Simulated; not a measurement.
# SiC/AlN/NbN: a contact from a semiconductor to a metal, part 4 of 5

Aim: where the metal's Fermi level sits in the semiconductor's gap in SiC/AlN/NbN, and what the stack passes. The semiconductor is SiC zinc blende(111), undoped, with its far face capped by hydrogen, and the metal is NbN rock salt(111), with AlN wurtzite(0001) between them (whole bilayers). After relaxation the nearest pair at the metal is N–Al at 1.86 Å, along the normal. The common net has a side of 3.097 Å, which strains the semiconductor by +0.0 %, the layer between by -1.1 % and the metal by -0.9 %, against typed lattice constants near PBE's. The first steps treat the bulk crystals alone.

PBE DFT, plane waves, PAW files (the session's first sound run).

So far, transmission at the Fermi level (a spin, zone mean): step 5 (T(E) from the semiconductor into the metal, atomic planes …) 1.6e-4. Also channels of the lower lead: step 5 0.0278.

**6. T(E) from the semiconductor into the metal, atomic planes in the barrier 8, gap between the electrodes 11.97 Å**

Level of this step: PBE DFT, plane waves, PAW files; ballistic transmission by layer matching between semi-infinite leads.

System of this step: SiC/AlN/NbN. The cell holds 37 atoms: 7 C, 7 Si, 11 N, 4 Al, 7 Nb and 1 H. Its edges and angles: a = 3.097 Å, b = 3.097 Å, c = 59.498 Å, α = 90.0°, β = 90.0°, γ = 120.0°. Regions: left electrode, 14 atoms (7 C and 7 Si); barrier, 8 atoms (4 N and 4 Al); right electrode, 14 atoms (7 N and 7 Nb). Vacuum lies along c.

A thicker layer between them.

Contents of input.yaml:

```yaml
crystal:
  lattice:
    - [3.097, 0.0, 0.0]
    - [-1.5485, 2.6820806755, 0.0]
    - [0.0, 0.0, 59.497725982]
  atoms:
    - { symbol: C, position: [0.66666667, 0.33333333, 0.1361396569] }
    - { symbol: Si, position: [0.0, 0.0, 0.1467637492] }
    - { symbol: C, position: [0.0, 0.0, 0.1786399775] }
    - { symbol: Si, position: [0.33333333, 0.66666667, 0.1892640698] }
    - { symbol: C, position: [0.33333333, 0.66666667, 0.2211402981] }
    - { symbol: Si, position: [0.66666667, 0.33333333, 0.2317643905] }
    - { symbol: C, position: [0.66666667, 0.33333333, 0.2636406188] }
    - { symbol: Si, position: [0.0, 0.0, 0.2742647111] }
    - { symbol: C, position: [0.0, 0.0, 0.3061409394] }
    - { symbol: Si, position: [0.33333333, 0.66666667, 0.3167650317] }
    - { symbol: C, position: [0.33333333, 0.66666667, 0.34864126] }
    - { symbol: Si, position: [0.66666667, 0.33333333, 0.3592653524] }
    - { symbol: C, position: [0.66666667, 0.33333333, 0.3914426821] }
    - { symbol: Si, position: [0.0, 0.0, 0.4011873815] }
    - { symbol: "N", position: [0.0, 0.0, 0.4317595583] }
    - { symbol: Al, position: [0.33333333, 0.66666667, 0.4429376129] }
    - { symbol: "N", position: [0.33333333, 0.66666667, 0.4744402802] }
    - { symbol: Al, position: [0.0, 0.0, 0.4856591821] }
    - { symbol: "N", position: [0.0, 0.0, 0.5171637961] }
    - { symbol: Al, position: [0.33333333, 0.66666667, 0.5283729947] }
    - { symbol: "N", position: [0.33333333, 0.66666667, 0.5598942234] }
    - { symbol: Al, position: [0.0, 0.0, 0.5710471168] }
    - { symbol: "N", position: [0.0, 0.0, 0.6023729811] }
    - { symbol: Nb, position: [0.33333333, 0.66666667, 0.6219156153] }
    - { symbol: "N", position: [0.66666667, 0.33333333, 0.6438040504] }
    - { symbol: Nb, position: [0.0, 0.0, 0.6654899044] }
    - { symbol: "N", position: [0.33333333, 0.66666667, 0.6871757584] }
    - { symbol: Nb, position: [0.66666667, 0.33333333, 0.7088616125] }
    - { symbol: "N", position: [0.0, 0.0, 0.7305474665] }
    - { symbol: Nb, position: [0.33333333, 0.66666667, 0.7522333205] }
    - { symbol: "N", position: [0.66666667, 0.33333333, 0.7739191745] }
    - { symbol: Nb, position: [0.0, 0.0, 0.7956050286] }
    - { symbol: "N", position: [0.33333333, 0.66666667, 0.8172908826] }
    - { symbol: Nb, position: [0.66666667, 0.33333333, 0.8389767366] }
    - { symbol: "N", position: [0.0, 0.0, 0.8606625906] }
    - { symbol: Nb, position: [0.33333333, 0.66666667, 0.8823484447] }
    - { symbol: H, position: [0.66666667, 0.33333333, 0.1176515553] }
kpoints:
  mp_grid: { grid: [12, 12, 1] }
scf:
  occupations: { method: fermi_dirac, width: 0.1 }
  max_iter: 150
hamiltonian:
  xc: pbe
efield:
  axis: 3
  dipole_correction: true
output:
  transmission:
    kmesh: [18, 18]
    e_range: [-2.5, 2.5]
    de: 0.05
    leads: [[5, 7], [29, 31]]
  dos: { projected: true, e_range: [-6, 5], de: 0.05 }
  write_potential: true
  write_density: true
  volumetric_format: npy
```

Run with:

```sh
dft run input.yaml --threads 4 --pin off --max-ram 16384MiB --backend cpu --events-out ev --progress --plain --runs-dir out
```

Numbers of over 12 decimals in the logs are rounded to 6 here.

The log of the run:

```text
[...]
Crystal: 37 atoms, lattice volume = 494.212 Å³
Basis set: ecut = 420 eV, 9619 PW (Γ)
Bands: 145, of which v1, the nominal top of the filled ones, is band 108 counted from 1 (107 counted from 0)
Symmetry: 6 space group operations
[...]
k-points: 19 of 144 (time reversal used)
[...]
SCF iter   1: F=—  HF=-44489.256196 eV  |F-HF|=—  |Δ(HF+E_count)|=         —  Δρ=6.82e-3  dr2=1.58e1  ethr=1.77e-3  p=-0.082 e·Å  D=-2.99e-2 V/Å  ΔV_dip=1.78 eV  dr2_dipole=1.05e1  V_vac-E_F(+/−)=4.95/3.21 eV  ⟨swp⟩=7.8  Hψ=13710  notcnv=0  defer=131
[...]
SCF iter  26: F=-44488.855182 eV  HF=-44488.855182 eV  |F-HF|=1.71e-8  |Δ(HF+E_count)|=   6.29e-9  Δρ=7.21e-7  dr2=2.19e-8  ethr=4.65e-11  p=-0.096 e·Å  D=-3.51e-2 V/Å  ΔV_dip=2.09 eV  dr2_dipole=4.85e-11  V_vac-E_F(+/−)=4.80/2.74 eV  ⟨swp⟩=23.6  Hψ=14774  notcnv=0
[...]
SCF 1 converged in 26 iterations: F = -44488.855182 eV  dr2 = 2.19e-8
[...]
transmission: 199 of 1961 steps passed
transmission: 395 of 1961 steps passed
[...]
transmission: 1961 of 1961 steps passed
[...]
SCF converged after 26 iterations
Free energy (F): -44488.855182 eV
[...]
Internal energy: -44488.585161 eV  (E = F + TS)
E sigma→0 (E₀):  -44488.720171 eV
Entropy (-TS):   -0.270021 eV (-7.298 meV/atom)
Fermi energy:    10.338344 eV
Dipole field:    D = -0.035060 V/Å  (p = -0.095755 e·Å, saw-weighted, corrected)
Work function:   Φ+ = 4.8035 eV (in doubt: plateau slope 1.6e-1 eV/Å)   Φ− = 2.7402 eV
[...]
--- Band table (eV; the first three rows and the last of 19) ---
  k-point 0: bands = [... 104 lower, 9.0456, 9.0456, 9.4624, 9.5845, 9.5845, 9.5938, 10.0569, 10.2137, ... 33 higher]
  k-point 1: bands = [... 104 lower, 9.1766, 9.2679, 9.3927, 9.6471, 9.7851, 9.7928, 10.0946, 10.2769, ... 33 higher]
  k-point 2: bands = [... 104 lower, 9.2981, 9.5191, 9.6779, 9.7422, 10.0752, 10.2366, 10.2998, 10.6218, ... 33 higher]
  k-point 18: bands = [... 104 lower, 9.9833, 10.1690, 10.3355, 10.6069, 10.9535, 11.0126, 11.0285, 11.4443, ... 33 higher]
--- Transmission ---
  basis      : 73 plane waves across, 53 finite elements along
  points     : 37, standing for a mesh of 18 x 18
[...]
channels       : 2.777778e-2 a spin
[...]
slowest decay  : 0.0681 /Å at (0.4444, 0.0556)
[...]
channels       : 1.691358e0 a spin
[...]
slowest decay  : 0.0096 /Å at (0.2778, 0.1667)
  junction   : crystal 0 to crystal 1, 16.95 to 44.62 Å
    transmission   : 1.448990e-5 a spin
[...]
```

The job ended after 6.1 min (4 threads of Arm Neoverse V1, shared host; peak memory 2.7 GiB; 24 min of CPU time).

This step gave:

- free energy: -44488.8552 eV
- Fermi energy: 10.34 eV
- transmission at the Fermi level (a spin, zone mean): 1.45e-5
- potential step in the lower lead: 124.9 meV

One spin. Transmission, zone mean against energy, zero at the Fermi level:

| energy (eV) | transmission, zone mean |
| --- | --- |
| -2.50 | 1.0e-5 |
| -2.35 | 6.0e-6 |
| -2.25 | 4.1e-6 |
| -2.10 | 3.6e-6 |
| -1.95 | 6.5e-6 |
| -1.80 | 8.1e-6 |
| -1.70 | 5.8e-6 |
| -1.55 | 5.5e-7 |
| -1.40 | 0 |
| -1.30 | 0 |
| -1.15 | 0 |
| -1.00 | 0 |
| -0.90 | 0 |
| -0.75 | 0 |
| -0.60 | 0 |
| -0.45 | 0 |
| -0.35 | 0 |
| -0.20 | 0 |
| -0.05 | 6.4e-6 |
| 0.00 | 1.4e-5 |
| 0.05 | 1.8e-5 |
| 0.20 | 4.9e-5 |
| 0.35 | 7.7e-5 |
| 0.45 | 9.4e-5 |
| 0.60 | 1.3e-4 |
| 0.75 | 1.6e-4 |
| 0.90 | 2.4e-4 |
| 1.00 | 2.1e-4 |
| 1.15 | 2.4e-4 |
| 1.30 | 1.9e-4 |
| 1.40 | 1.4e-4 |
| 1.55 | 2.5e-4 |
| 1.70 | 5.6e-4 |
| 1.80 | 0.00237 |
| 1.95 | 0.00924 |
| 2.05 | 0.0698 |
| 2.10 | 0.0630 |
| 2.25 | 0.0637 |
| 2.35 | 0.112 |
| 2.40 | 0.137 |
| 2.50 | 0.0896 |

One spin. Table of open channels, zone mean by energy, zero at the Fermi level:

| energy (eV) | lower lead | upper lead |
| --- | --- | --- |
| -2.400 | 0.787 | 0.75 |
| -2.200 | 0.620 | 0.824 |
| -2.000 | 0.435 | 0.975 |
| -1.800 | 0.287 | 1.07 |
| -1.600 | 0.0648 | 1.11 |
| -1.400 | 0 | 1.20 |
| -1.200 | 0 | 1.31 |
| -1.000 | 0 | 1.46 |
| -0.800 | 0 | 1.5 |
| -0.600 | 0 | 1.57 |
| -0.400 | 0 | 1.74 |
| -0.200 | 0 | 1.78 |
| 0.000 | 0.0278 | 1.69 |
| 0.200 | 0.0648 | 1.80 |
| 0.400 | 0.120 | 1.93 |
| 0.600 | 0.176 | 2.04 |
| 0.800 | 0.213 | 2.21 |
| 1.000 | 0.306 | 2.30 |
| 1.200 | 0.343 | 2.45 |
| 1.400 | 0.361 | 2.51 |
| 1.600 | 0.472 | 2.19 |
| 1.800 | 0.565 | 2.25 |
| 2.000 | 0.602 | 2.12 |
| 2.200 | 0.639 | 1.74 |
| 2.400 | 0.843 | 1.53 |

Transmission over k1 and k2. At 0.0000 eV from the Fermi level.

Ten even steps from '_' (0.00 × 1e-4) to '@' (7.71 × 1e-4):
```
__++______________++________________
____________________________________
____________________________________
____________________________________
____________________________________
____________________________________
____________________________________
____________________________________
@@++______________________________++
____________________________________
____________________________________
____________________________________
____________________________________
____________________________________
____________________________________
____________________________________
__________________++______________++
@@________________@@________________
```
Columns: k1 (b1) from -0.5 to 0.444; rows upwards: k2 (b2) from -0.5 to 0.444.

Projected DOS an atom over height of the atomic layer and energy from the Fermi level. Layers: H C Si C Si C Si C Si C Si C Si C Si N Al N Al N Al N Al N Nb N Nb N Nb N Nb N Nb N Nb N Nb; projections on atoms miss part of the total, and the computed bands can run out at the top of the range; a column is the mean of 3 neighbouring layers, the last of those left over.

Ten even steps from '_' (0.00 states/eV) to '@' (1.98 states/eV), each cell a mean:
```
..______..______::..::..::
..........__....::::--::==
........::......::::::::==
....::......::......::..==
________......__==::==..==
________..::..__**--**--%%
________________**==**==@@
________________++--++--@@
________________==::==::**
________________--..::::++
________________::..::..%%
________________....::..%%
________________....::..**
________________..__....--
..::....____________....::
..--::::______..________..
..--::--..____++..________
..--::--::..::++..________
..--::::::::--==....______
..--::--::==--::..........
..::..::::==::::::--::--::
......::..--..::++##****--
```
Columns: height of the atomic layer (Å) from 7.94 to 52.5 (not evenly spaced); rows upwards: energy from the Fermi level (eV) from -6 to 5.

The semiconductor's channels close between -1.55 and -0.15 eV. In the worse lead the potential repeats within 125 meV, which the program flags as too much for a lead, so a field runs through the lead, as a polar stacking gives, or the lead is short. At one or more of this run's solves the program warned of density in the dipole ramp over its bound, where dipole, forces and levels can be off.

**7. The contact's transmission, atomic planes in the barrier 12, gap between the electrodes 17.05 Å**

System of this step: SiC/AlN/NbN. The cell holds 41 atoms: 7 C, 7 Si, 13 N, 6 Al, 7 Nb and 1 H. Cell: a = 3.097 Å, b = 3.097 Å, c = 64.582 Å, α = 90.0°, β = 90.0°, γ = 120.0°. Regions: left electrode, 14 atoms (7 C and 7 Si); barrier, 12 atoms (6 N and 6 Al); right electrode, 14 atoms (7 N and 7 Nb). Vacuum lies along c.

A thicker layer between them.

Contents of input.yaml:

```yaml
crystal:
  lattice:
    - [3.097, 0.0, 0.0]
    - [-1.5485, 2.6820806755, 0.0]
    - [0.0, 0.0, 64.5820412788]
  atoms:
    - { symbol: C, position: [0.66666667, 0.33333333, 0.125421864] }
    - { symbol: Si, position: [0.0, 0.0, 0.1352095592] }
    - { symbol: C, position: [0.0, 0.0, 0.164576285] }
    - { symbol: Si, position: [0.33333333, 0.66666667, 0.1743639802] }
    - { symbol: C, position: [0.33333333, 0.66666667, 0.203730706] }
    - { symbol: Si, position: [0.66666667, 0.33333333, 0.2135184011] }
    - { symbol: C, position: [0.66666667, 0.33333333, 0.2428851269] }
    - { symbol: Si, position: [0.0, 0.0, 0.2526728221] }
    - { symbol: C, position: [0.0, 0.0, 0.2820395479] }
    - { symbol: Si, position: [0.33333333, 0.66666667, 0.2918272431] }
    - { symbol: C, position: [0.33333333, 0.66666667, 0.3211939688] }
    - { symbol: Si, position: [0.66666667, 0.33333333, 0.330981664] }
    - { symbol: C, position: [0.66666667, 0.33333333, 0.3606257866] }
    - { symbol: Si, position: [0.0, 0.0, 0.3696033203] }
    - { symbol: "N", position: [0.0, 0.0, 0.397768658] }
    - { symbol: Al, position: [0.33333333, 0.66666667, 0.408066704] }
    - { symbol: "N", position: [0.33333333, 0.66666667, 0.4370892779] }
    - { symbol: Al, position: [0.0, 0.0, 0.4474249554] }
    - { symbol: "N", position: [0.0, 0.0, 0.4764493228] }
    - { symbol: Al, position: [0.33333333, 0.66666667, 0.4867760608] }
    - { symbol: "N", position: [0.33333333, 0.66666667, 0.5158157349] }
    - { symbol: Al, position: [0.0, 0.0, 0.5261514124] }
    - { symbol: "N", position: [0.0, 0.0, 0.5551757798] }
    - { symbol: Al, position: [0.33333333, 0.66666667, 0.5655025178] }
    - { symbol: "N", position: [0.33333333, 0.66666667, 0.5945421919] }
    - { symbol: Al, position: [0.0, 0.0, 0.6048170576] }
    - { symbol: "N", position: [0.0, 0.0, 0.6336767475] }
    - { symbol: Nb, position: [0.33333333, 0.66666667, 0.6516808593] }
    - { symbol: "N", position: [0.66666667, 0.33333333, 0.6718460955] }
    - { symbol: Nb, position: [0.0, 0.0, 0.6918246991] }
    - { symbol: "N", position: [0.33333333, 0.66666667, 0.7118033026] }
    - { symbol: Nb, position: [0.66666667, 0.33333333, 0.7317819062] }
    - { symbol: "N", position: [0.0, 0.0, 0.7517605098] }
    - { symbol: Nb, position: [0.33333333, 0.66666667, 0.7717391134] }
    - { symbol: "N", position: [0.66666667, 0.33333333, 0.7917177169] }
    - { symbol: Nb, position: [0.0, 0.0, 0.8116963205] }
    - { symbol: "N", position: [0.33333333, 0.66666667, 0.8316749241] }
    - { symbol: Nb, position: [0.66666667, 0.33333333, 0.8516535276] }
    - { symbol: "N", position: [0.0, 0.0, 0.8716321312] }
    - { symbol: Nb, position: [0.33333333, 0.66666667, 0.8916107348] }
    - { symbol: H, position: [0.66666667, 0.33333333, 0.1083892652] }
kpoints:
  mp_grid: { grid: [12, 12, 1] }
scf:
  occupations: { method: fermi_dirac, width: 0.1 }
  max_iter: 150
hamiltonian:
  xc: pbe
efield:
  axis: 3
  dipole_correction: true
output:
  transmission:
    kmesh: [18, 18]
    e_range: [-2.5, 2.5]
    de: 0.05
    leads: [[5, 7], [33, 35]]
  dos: { projected: true, e_range: [-6, 5], de: 0.05 }
  write_potential: true
  write_density: true
  volumetric_format: npy
```

The log of the run:

```text
[...]
Crystal: 41 atoms, lattice volume = 536.445 Å³
Basis set: ecut = 420 eV, 10463 PW (Γ)
Bands: 157, of which v1, the nominal top of the filled ones, is band 116 counted from 1 (115 counted from 0)
Symmetry: 6 space group operations
[...]
k-points: 19 of 144 (time reversal used)
[...]
points     : 37, standing for a mesh of 18 x 18
[...]
channels       : 2.777778e-2 a spin
[...]
slowest decay  : 0.0686 /Å at (0.4444, 0.0556)
[...]
channels       : 1.691358e0 a spin
[...]
slowest decay  : 0.0096 /Å at (0.2778, 0.1667)
  junction   : crystal 0 to crystal 1, 16.95 to 49.71 Å
    transmission   : 1.341589e-7 a spin
[...]
[key lines of the parts left out:]
SCF converged after 35 iterations
Free energy (F): -46337.303786 eV
Fermi energy:    10.315731 eV
Dipole field:    D = -0.032111 V/Å  (p = -0.095195 e·Å, saw-weighted, corrected)
Work function:   Φ+ = 4.7682 eV (in doubt: plateau slope 3.3e-1 eV/Å)   Φ− = 2.7445 eV
```

Wall time 7.9 min (4 threads); peak memory 3.1 GiB.

The semiconductor's channels close between -1.55 and -0.15 eV. In the worse lead the potential repeats within 124 meV, which the program flags as too much for a lead, so a field runs through the lead, as a polar stacking gives, or the lead is short. At one or more of this run's solves the program warned of density in the dipole ramp over its bound, where dipole, forces and levels can be off.

**8. Comparing the runs**

Times are for 4 threads of Arm Neoverse V1, shared host. Results by setting:

| no. | gap between the electrodes (Å) | potential step in the lower lead (meV) | time | memory (GiB) |
| --- | --- | --- | --- | --- |
| 1 | 6.89 | 126.7 | 4.5 min | 2.3 |
| 2 | 11.97 | 124.9 | 6.1 min | 2.7 |
| 3 | 17.05 | 123.9 | 7.9 min | 3.1 |

The runs together. Table of transmission, zone mean by energy, zero at the Fermi level:

| energy (eV) | 6.89 | 11.97 | 17.05 |
| --- | --- | --- | --- |
| -2.400 | 5.0e-4 | 7.2e-6 | 1.6e-7 |
| -2.200 | 2.8e-4 | 3.4e-6 | 5.5e-8 |
| -2.000 | 2.1e-4 | 5.9e-6 | 3.5e-7 |
| -1.800 | 1.9e-4 | 8.1e-6 | 4.9e-7 |
| -1.600 | 6.6e-5 | 3.3e-6 | 1.9e-7 |
| -1.400 | 0 | 0 | 0 |
| -1.200 | 0 | 0 | 0 |
| -1.000 | 0 | 0 | 0 |
| -0.800 | 0 | 0 | 0 |
| -0.600 | 0 | 0 | 0 |
| -0.400 | 0 | 0 | 0 |
| -0.200 | 0 | 0 | 0 |
| 0.000 | 1.6e-4 | 1.4e-5 | 1.3e-7 |
| 0.200 | 5.0e-4 | 4.9e-5 | 5.0e-7 |
| 0.400 | 8.9e-4 | 8.6e-5 | 9.3e-7 |
| 0.600 | 0.00125 | 1.3e-4 | 1.7e-6 |
| 0.800 | 0.00123 | 1.7e-4 | 3.4e-6 |
| 1.000 | 0.00237 | 2.1e-4 | 5.9e-6 |
| 1.200 | 0.00463 | 2.5e-4 | 1.0e-5 |
| 1.400 | 0.00723 | 1.4e-4 | 1.3e-5 |
| 1.600 | 0.0154 | 3.2e-4 | 1.6e-4 |
| 1.800 | 0.0260 | 0.00237 | 0.00253 |
| 1.850 | 0.0334 | 0.00890 | 0.00774 |
| 2.000 | 0.0402 | 0.0264 | 0.00359 |
| 2.200 | 0.0547 | 0.0577 | 0.00653 |
| 2.400 | 0.139 | 0.137 | 0.0221 |

(Part 4 of 5 ends here.)

[Logs are printed without paths, hosts, clocks, repeated set-up lines and the standing remarks that a program may print on its own settings, such as how far it seeks lower states.]

[Hosts, paths, dates, database ids (printed as entryN), source tags and the programs' standing remarks are cut or masked in the printed files.]
